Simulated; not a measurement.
# NaNF6 (built on the sites of a database entry of NaSbF6): following an unstable mode, part 3 of 3

Which phase does NaNF6 (built on the sites of a database entry of NaSbF6) fall into along its unstable mode, and how much energy does it gain?

DFT PBEsol, scalar-relativistic, plane waves, PAW.

So far. Step 4 (The mode frozen in, largest atomic shift 0.32 Å): The run ends at a pressure of -2.18 GPa, with forces up to 0.53 eV/Å. Step 5 (Energy along the mode, all amplitudes (two of the runs …): The lowest of the steps tried is at 0.32 Å, 2.84 meV/atom below the parent; the bottom of the well need not coincide with a step.

The structure was built from a prototype and need not be the compound's stable phase.

## Step 7: The new phase in its own primitive cell

The relaxed structure is symmetrised, reduced to its primitive cell and relaxed tightly, as its phonons need.

input.yaml

```yaml
crystal:
  lattice:
    - [3.6798780985, -2.9030253407, 0.0]
    - [3.6798780985, 2.9030253407, 0.0]
    - [-3.3224828437, 0.0, 4.6183513412]
  atoms:
    - { symbol: Na, position: [0.5, 0.5, 0.5] }
    - { symbol: "N", position: [0.0, 0.0, 0.0] }
    - { symbol: F, position: [0.1939900255, 0.1939900255, 0.9703550132] }
    - { symbol: F, position: [0.3149312524, 0.9319115572, 0.2414838285] }
    - { symbol: F, position: [0.8060099745, 0.8060099745, 0.0296449868] }
    - { symbol: F, position: [0.6850687476, 0.0680884428, 0.7585161715] }
    - { symbol: F, position: [0.0680884428, 0.6850687476, 0.7585161715] }
    - { symbol: F, position: [0.9319115572, 0.3149312524, 0.2414838285] }
kpoints:
  mp_grid: { grid: [6, 6, 6] }
hamiltonian:
  xc: pbesol
scf:
  occupations: { method: fixed }
output:
  forces: true
  stress: true
  eigenvalues: true
relax:
  adjacent_minimum: "off"
  f_tol: 0.001
  max_steps: 60
  cell: { stress_tol: 0.01 }
```

The run is started by

```
> dft run input.yaml --threads 8 --pin off --max-ram 14336MiB --backend cpu --events-out ev --progress --plain --runs-dir out
```

Numbers of over 12 decimals in the logs are rounded to 6 here.

What it wrote:

```text
[...]
Crystal: 8 atoms, lattice volume = 98.674 Å³
Basis set: ecut = 420 eV, 1941 PW (Γ), exchange–correlation on 64×64×80 points (8 copies of the dense FFT grid, shifted against one another)
Bands: 36, of which v1, the nominal top of the filled ones, is band 28 counted from 1 (27 counted from 0)
Symmetry: 4 space group operations
[...]
k-points: 68 of 216
[...]
atoms:
    - { symbol: Na, position: [0.5, 0.5, 0.5] }
    - { symbol: N, position: [0, 0, 0] }
    - { symbol: F, position: [0.193797, 0.193797, 0.970815] }
    - { symbol: F, position: [0.315704, 0.933083, 0.241211] }
    - { symbol: F, position: [0.806203, 0.806203, 0.029185] }
    - { symbol: F, position: [0.684296, 0.066917, 0.758789] }
    - { symbol: F, position: [0.066917, 0.684296, 0.758789] }
    - { symbol: F, position: [0.933083, 0.315704, 0.241211] }
[key lines of the parts left out:]
SCF converged after 7 iterations
Free energy (F): -6645.963744 eV
Fermi energy:    -0.596458 eV
P = ⅓ Tr σ = 0.0011 GPa (0.011 kbar)
```

Elapsed: 33 s, on 8 threads of Arm Neoverse V2, shared host; peak memory 0.58 GiB; 4.1 min of CPU time.

Relaxation path:

| step | energy less that of the first step (eV) | largest force component (eV/Å) | pressure (GPa) | volume (Å³) |
| --- | --- | --- | --- | --- |
| 1 | 0.0000 | 0.0007 | 0.00 | 98.67 |
| 2 | 0.0001 | 0.0010 | 0.00 | 98.69 |
| 3 | 0.0002 | 0.0011 | 0.00 | 98.71 |
| 4 | 0.0003 | 0.0005 | 0.00 | 98.73 |
| 5* | 0.0000 | 0.0006 | 0.01 | 98.73 |
| 6 | 0.0005 | 0.0006 | 0.00 | 98.80 |
| 7* | -0.0001 | 0.0005 | 0.01 | 98.80 |
| 8 | 0.0003 | 0.0002 | 0.00 | 98.86 |
| 9* | -0.0001 | 0.0002 | 0.01 | 98.86 |
| 10 | 0.0002 | 0.0004 | 0.00 | 98.92 |
| 11* | 0.0000 | 0.0003 | 0.01 | 98.92 |
| 12 | 0.0002 | 0.0002 | 0.00 | 98.96 |
| 13* | -0.0001 | 0.0003 | 0.01 | 98.96 |
| 14 | 0.0002 | 0.0005 | 0.00 | 99.00 |
| 15* | -0.0001 | 0.0004 | 0.00 | 99.00 |
| 16 | 0.0001 | 0.0008 | 0.00 | 99.04 |
| 17* | -0.0001 | 0.0009 | 0.00 | 99.04 |

Relaxation steps marked * repeat the geometry before them on a plane-wave basis chosen anew for their cell, so energy and pressure can jump there.

The run keeps the 4 symmetry operations that it works with, so distortions that break them were not tested.

| cell as run | before | after | change |
| --- | --- | --- | --- |
| a (Å) | 4.687 | 4.693 | +0.1 % |
| b (Å) | 4.687 | 4.693 | +0.1 % |
| c (Å) | 5.689 | 5.720 | +0.5 % |
| α (°) | 117.29 | 117.54 | +0.2 % |
| β (°) | 117.29 | 117.54 | +0.2 % |
| γ (°) | 76.54 | 76.52 | -0.0 % |
| volume (Å³/atom) | 12.33 | 12.38 | +0.4 % |

Numbers from this step:

```yaml
pressure: 0.001083 GPa
gap_on_the_k_mesh: 2.019 eV
volume_per_atom: 12.38 Å³
direct_gap_on_mesh: 2.019 eV
```

The largest force component left is 0.89 meV/Å and the pressure is 0.001 GPa, within the tolerances set. The cell now holds 12.38 Å³/atom.

## Step 8: Modes of the new phase

A relaxed structure may still be a saddle point, so its zone-centre modes are computed. The response to a homogeneous field gives the Born charges and the dielectric tensor.

input.yaml

```yaml
crystal:
  lattice:
    - [3.6852228133, -2.9062513614, -0.0163405449]
    - [3.6852228133, 2.9062513614, -0.0163405449]
    - [-3.347816319, 0.0, 4.6385275186]
  atoms:
    - { symbol: Na, position: [0.5, 0.5, 0.5] }
    - { symbol: "N", position: [0.0, 0.0, 0.0] }
    - { symbol: F, position: [0.1937971945, 0.1937971945, 0.970814999] }
    - { symbol: F, position: [0.3157042246, 0.9330828401, 0.2412105456] }
    - { symbol: F, position: [0.8062028055, 0.8062028055, 0.029185001] }
    - { symbol: F, position: [0.6842957754, 0.0669171599, 0.7587894544] }
    - { symbol: F, position: [0.0669171599, 0.6842957754, 0.7587894544] }
    - { symbol: F, position: [0.9330828401, 0.3157042246, 0.2412105456] }
kpoints:
  mp_grid: { grid: [6, 6, 6] }
hamiltonian:
  xc: pbesol
scf:
  occupations: { method: fixed }
output:
  eigenvalues: true
phonons:
  method: dfpt
  dielectric: true
  rigid_motions: translations
```

What it wrote:

```text
[...]
Crystal: 8 atoms, lattice volume = 99.041 Å³
Basis set: ecut = 420 eV, 1941 PW (Γ), exchange–correlation on 64×64×80 points (8 copies of the dense FFT grid, shifted against one another)
Bands: 36, of which v1, the nominal top of the filled ones, is band 28 counted from 1 (27 counted from 0)
Symmetry: 4 space group operations
k-points: 112 of 216 (irreducible under 1 space group operation, time reversal used)
[...]
SCF iter   1: F=—  HF=-6645.982803 eV  |F-HF|=—  |Δ(HF+E_count)|=         —  Δρ=1.15e-2  dr2=6.17e-2  ethr=1.77e-3  ⟨swp⟩=4.0  Hψ=14943  notcnv=0  defer=451
[...]
SCF iter  11: F=-6645.963744 eV  HF=-6645.963744 eV  |F-HF|=1.18e-11  |Δ(HF+E_count)|=  8.09e-11  Δρ=8.93e-8  dr2=9.22e-12  ethr=1.00e-12  ⟨swp⟩=5.0  Hψ=16182  notcnv=0
SCF 1 converged in 11 iterations: F = -6645.963744 eV  dr2 = 9.22e-12
[...]
NSCF: frozen V_eff on 3 k-points
DFPT response loops at Γ: preconditioner auto → none (the input reference at scf.mixing.eps_inf says where Resta's filter doesn't serve); β = 0.50; Broyden in place of MSR1
── the response to a field inside a basis, on 6×6×6 k-points: an SCF that follows is theirs, and a resumed run solves both again ──
Bands: 29, of which v1, the nominal top of the filled ones, is band 28 counted from 1 (27 counted from 0)
k-points: 63 of 216
[...]
Eigensolver: Dense (63 Hₖ)
SCF iter   1: F=—  HF=-6645.918142 eV  |F-HF|=—  |Δ(HF+E_count)|=         —  Δρ=5.82e-4  dr2=7.40e-5  ethr=1.00e-1
[...]
SCF iter   6: F=-6645.918140 eV  HF=-6645.918140 eV  |F-HF|=4.70e-8  |Δ(HF+E_count)|=   9.46e-9  Δρ=1.05e-5  dr2=7.97e-8  ethr=2.08e-10
SCF 1 converged in 6 iterations: F = -6645.918140 eV  dr2 = 7.97e-8
[...]
SCF converged after 11 iterations
Free energy (F): -6645.963744 eV
[...]
Internal energy: -6645.963744 eV  (E = F + TS)
E sigma→0 (E₀):  -6645.963744 eV
Fermi energy:    -0.596458 eV
[...]
--- Band table (eV; the first three rows and the last of 112) ---
  k-point 0: bands = [... 24 lower, -1.3494, -0.9097, -0.8543, -0.5965, 1.4230, 5.1081, 5.3485, 5.6764, ... 4 higher]
  k-point 1: bands = [... 24 lower, -1.3556, -0.9396, -0.8580, -0.6191, 1.5924, 5.0257, 5.1927, 5.6808, ... 4 higher]
  k-point 2: bands = [... 24 lower, -1.3532, -1.0110, -0.8540, -0.6409, 1.9050, 4.8578, 4.8640, 5.6892, ... 4 higher]
  k-point 111: bands = [... 24 lower, -1.5494, -0.8104, -0.7527, -0.6711, 1.7440, 4.9694, 5.3174, 5.8538, ... 4 higher]
--- Phonons (Γ-DFPT): 12 representative perturbations + reference, on 112 of 216 k-points (Σ response iterations 45) ---
  k mesh reduced under 1 symmetry operation, with k and −k counted as one. Each operation leaves every solved perturbation unchanged. A smaller set is not considered because the run solves the response to a homogeneous field
  ASR residual: 6.343e-5 → 0.000e0 eV/Å²; symmetrization residual: 4.144e-6 eV/Å²
[...]
ε∞ (high-frequency dielectric tensor):
        2.110033     0.000000     0.046153
        0.000000     2.223876     0.000000
        0.046153     0.000000     2.450300
  softest optical mode at Γ: -49.45 cm⁻¹; the repairs (sum rule, projections) moved no ω² at Γ by more than (1.80 cm⁻¹)²
  Born effective charges Z* (e; rows j = field, columns β = displacement):
    site 0:
         1.14586    0.00000    0.18752
         0.00000    1.05673    0.00000
         0.09799    0.00000    1.28107
    site 1:
         3.18064    0.00000    0.13700
         0.00000    3.71182    0.00000
         0.20016    0.00000    3.57343
    site 2:
        -1.23347   -0.00000   -0.00911
        -0.00000   -0.38051   -0.00000
         0.02484   -0.00000   -0.47577
    site 3:
        -0.46489    0.01875   -0.07658
         0.01673   -1.00188    0.54010
        -0.08696    0.55051   -0.97574
    site 4:
        -1.23347   -0.00000   -0.00911
        -0.00000   -0.38051   -0.00000
         0.02484   -0.00000   -0.47577
    site 5:
        -0.46489    0.01875   -0.07658
         0.01673   -1.00188    0.54010
        -0.08696    0.55051   -0.97574
    site 6:
        -0.46489   -0.01875   -0.07658
        -0.01673   -1.00188   -0.54010
        -0.08696   -0.55051   -0.97574
    site 7:
        -0.46489   -0.01875   -0.07658
        -0.01673   -1.00188   -0.54010
        -0.08696   -0.55051   -0.97574
  Z* charge neutrality: 5.056e-3 e pre-enforcement
  solved inside a basis spanned on kpoints, on 6×6×6 k-points, its susceptibility summed on 8×8×8: ε∞ is read to err by 4.9e-3, Z* by 1.3e-2 e (field_mesh: kpoints solves on kpoints); Z* is corrected for what the basis lacks
  optical modes at Γ without the LO–TO term, one row a degenerate level:
      ω (cm⁻¹)  modes    IR ((D/Å)²/amu)
        -49.45      1             4.3715
         35.66      1             1.5388
         66.18      1             0.0000
         74.51      1             0.0000
         83.42      1             0.0000
        128.12      1             6.1587
        260.66      1            12.1380
        314.78      1             2.3216
        319.98      1             2.4474
        341.22      1             1.5986
        344.20      1             8.1224
        366.62      1             0.0000
        370.68      1             0.0000
[...]
optical modes at Γ + LO–TO along q̂ = [1.0000, 0.0000, 0.0000]:
      ω (cm⁻¹)  modes    IR ((D/Å)²/amu)
[...]
optical modes at Γ + LO–TO along q̂ = [0.0000, 1.0000, 0.0000]:
      ω (cm⁻¹)  modes    IR ((D/Å)²/amu)
[...]
optical modes at Γ + LO–TO along q̂ = [0.0000, 0.0000, 1.0000]:
      ω (cm⁻¹)  modes    IR ((D/Å)²/amu)
[...]
341.22      1             1.5986
        366.62      1             0.0000
        370.68      1             0.0000
        392.97      1             6.9904
        446.62      1             7.0685
        459.04      1             0.0000
        486.79      1             0.0000
        493.62      1             0.0000
        586.60      1             0.0000
        662.18      1            12.8623
        687.24      1            11.7941
        793.96      1            21.2704
```

It took 1.8 min on 8 threads; peak memory 1.8 GiB.

Numbers from this step:

```
sum-rule residual before enforcement                    : 6.34e-5 eV/Å²
miss of the charge sum rule                             : 0.005056 e
estimated error of the dielectric tensor                : 0.004893
estimated error of the Born charges                     : 0.01317 e
point group                                             : 2/m
highest optical mode at the zone centre (no LO-TO term) : 699.6 cm⁻¹
lowest optical zone-centre mode                         : -49.45 cm⁻¹
mean high-frequency dielectric constant                 : 2.261
largest Born charge (third of the trace)                : 3.489 e
top of the zone-centre spectrum with the field          : 794.6 cm⁻¹
```

Without the LO-TO term. Patterns of degenerate modes are one choice out of their space. Modes at Γ, with each element's share of the kinetic energy (negative means imaginary):

| mode | frequency (cm⁻¹) | symmetry | Na % | N % | F % |
| --- | --- | --- | --- | --- | --- |
| 1 | -49.5 | Bu | 80 | 3 | 18 |
| 2 | 0.0 | acoustic | 15 | 9 | 75 |
| 3 | 0.0 | acoustic | 15 | 9 | 75 |
| 4 | 0.0 | acoustic | 15 | 9 | 75 |
| 5 | 35.7 | Au | 85 | 1 | 14 |
| 6 | 66.2 | Bg | 0 | 0 | 100 |
| 7 | 74.5 | Ag | 0 | 0 | 100 |
| 8 | 83.4 | Bg | 0 | 0 | 100 |
| 9 | 128.1 | Bu | 78 | 1 | 21 |
| 10 | 260.7 | Au | 0 | 21 | 79 |
| 11 | 314.8 | Au | 0 | 4 | 96 |
| 12 | 320.0 | Bu | 0 | 7 | 93 |
| 13 | 341.2 | Au | 0 | 2 | 98 |
| 14 | 344.2 | Bu | 6 | 18 | 76 |
| 15 | 366.6 | Bg | 0 | 0 | 100 |
| 16 | 370.7 | Ag | 0 | 0 | 100 |
| 17 | 396.0 | Bu | 5 | 19 | 76 |
| 18 | 459.0 | Ag | 0 | 0 | 100 |
| 19 | 486.8 | Bg | 0 | 0 | 100 |
| 20 | 493.6 | Ag | 0 | 0 | 100 |
| 21 | 586.6 | Ag | 0 | 0 | 100 |
| 22 | 662.2 | Au | 0 | 62 | 38 |
| 23 | 681.7 | Bu | 0 | 68 | 32 |
| 24 | 699.6 | Bu | 1 | 67 | 32 |

Displacements in mode 1 (-49.5 cm⁻¹), the largest set to 1:
```
Na1 -0.53  0.00  1.00
N2   0.26  0.00  0.03
F3   0.03  0.00 -0.12
F4   0.10  0.08 -0.25
F5   0.03  0.00 -0.12
F6   0.10  0.08 -0.25
F7   0.10 -0.08 -0.25
F8   0.10 -0.08 -0.25
```

Displacements in mode 21 (586.6 cm⁻¹), the largest set to 1:
```
Na1  0.00  0.00  0.00
N2   0.00  0.00  0.00
F3  -1.00  0.00  0.15
F4  -0.02  0.63 -0.57
F5   1.00  0.00 -0.15
F6   0.02 -0.63  0.57
F7   0.02  0.63  0.57
F8  -0.02 -0.63 -0.57
```

Optical modes at the zone centre, without and with the macroscopic field of the longitudinal modes; each column is sorted by frequency, so a row need not hold one and the same mode. Modes with and without the field, by row:

| rank among optical modes | no field (cm⁻¹) | q along (1, 0, 0) (cm⁻¹) | q along (0, 1, 0) (cm⁻¹) | q along (0, 0, 1) (cm⁻¹) |
| --- | --- | --- | --- | --- |
| 1 | -49.5 | -48.6 | -49.5 | 35.7 |
| 2 | 35.7 | 35.7 | 66.2 | 66.2 |
| 3 | 66.2 | 66.2 | 74 | 74.5 |
| 4 | 74.5 | 74.5 | 74.5 | 75.8 |
| 5 | 83.4 | 83.4 | 83.4 | 83.4 |
| 6 | 128.1 | 177.1 | 128.1 | 193.8 |
| 7 | 260.7 | 260.7 | 303 | 260.7 |
| 8 | 314.8 | 314.8 | 320 | 314.8 |
| 9 | 320 | 325.9 | 334.1 | 323.6 |
| 10 | 341.2 | 341.2 | 344.2 | 341.2 |
| 11 | 344.2 | 346.8 | 366.6 | 366.6 |
| 12 | 366.6 | 366.6 | 370.7 | 370.7 |
| 13 | 370.7 | 370.7 | 396 | 393 |
| 14 | 396 | 459 | 435.8 | 446.6 |
| 15 | 459 | 461.8 | 459 | 459 |
| 16 | 486.8 | 486.8 | 486.8 | 486.8 |
| 17 | 493.6 | 493.6 | 493.6 | 493.6 |
| 18 | 586.6 | 586.6 | 586.6 | 586.6 |
| 19 | 662.2 | 662.2 | 681.7 | 662.2 |
| 20 | 681.7 | 691.9 | 699.6 | 687.2 |
| 21 | 699.6 | 794.6 | 787 | 794 |

Born charge (rows field, columns displacement) (e), principal values of the symmetric part by kind of site:

| atom | atoms with these values | low | middle | high | mean |
| --- | --- | --- | --- | --- | --- |
| Na1 | 1 | 1.06 | 1.06 | 1.37 | 1.16 |
| N2 | 1 | 3.12 | 3.64 | 3.71 | 3.49 |
| F3 | 2 | -1.23 | -0.48 | -0.38 | -0.70 |
| F4 | 4 | -1.54 | -0.50 | -0.41 | -0.81 |

In full for F3:

```
-1.23  0.00 -0.01
 0.00 -0.38  0.00
 0.02  0.00 -0.48
```

High-frequency dielectric tensor:

```
2.11 0.00 0.05
0.00 2.22 0.00
0.05 0.00 2.45
```

Transverse modes; imaginary modes are left out. Infrared lines, with heights relative to the strongest:

| position (cm⁻¹) | label | relative intensity |
| --- | --- | --- |
| 36 | Au | 12 |
| 66 | Bg | 0.0 |
| 74 | Ag | 0.0 |
| 83 | Bg | 0.0 |
| 128 | Bu | 48 |
| 261 | Au | 94 |
| 315 | Au | 18 |
| 320 | Bu | 19 |
| 341 | Au | 12 |
| 344 | Bu | 63 |
| 367 | Bg | 0.0 |
| 371 | Ag | 0.0 |
| 396 | Bu | 53 |
| 459 | Ag | 0.0 |
| 487 | Bg | 0.0 |
| 494 | Ag | 0.0 |
| 587 | Ag | 0.0 |
| 662 | Au | 99 |
| 682 | Bu | 87 |
| 700 | Bu | 100 |

Before it was imposed, the acoustic sum rule was missed by 6.3e-5 eV/Å² and the charge sum rule by 0.0051 e. Small misses are needed for a sound result but don't prove that mesh and cutoff are converged. The lowest optical mode is imaginary, 49.5i cm⁻¹, so the energy falls along it.

## Step 9: Summary of results

| Item | Value |
| --- | --- |
| unstable mode of the parent | q = (0, 0, 0), 70i cm⁻¹ |
| depth at the lowest point sampled | 2.84 meV/atom |
| largest atomic shift at that point | 0.32 Å |
| space group reached (within 0.01 Å) | C2/m |
| energy gained over the parent (first relaxation, on the mesh of the frozen mode) | 46.0 meV/atom |
| volume per atom, phase reached | 12.4 Å³ |
| gap on the k-mesh, phase reached | 2.02 eV |
| lowest optical zone-centre mode, phase reached | -49.5 cm⁻¹ |
| highest optical mode at the zone centre (no LO-TO term), phase reached | 700 cm⁻¹ |

**Reading.** Along this mode the structure falls into C2/m, 46.0 meV/atom below the parent. At the parent's cell the well is 2.842 meV/atom deep on the steps tried, with its lowest point at a shift of 0.32 Å. Relaxing atoms and cell changes the gain by +43.18 meV/atom against the lowest step (energies at zero smearing). Most of the total comes from this relaxation. The new phase still has an imaginary mode at the zone centre of its cell, so it is a saddle point on the way to a lower structure. Of the 4 patterns followed to their end from this parent, this one ends 3.18 meV/atom above the lowest, R-3. Each path keeps the symmetry of its pattern, so a lower phase may lie along a pattern not tried. The program warns that the interpolation holds no quadrupole term, so branches close to Γ can be off in this crystal. The starting cell was built on a prototype and not taken from a measurement, so the phase need not exist.

[Logs are printed without paths, hosts, clocks, repeated set-up lines and the standing remarks that a program may print on its own settings, such as how far it seeks lower states.]

[Hosts, paths, dates, database ids (printed as entryN), source tags and the programs' standing remarks are cut or masked in the printed files.]
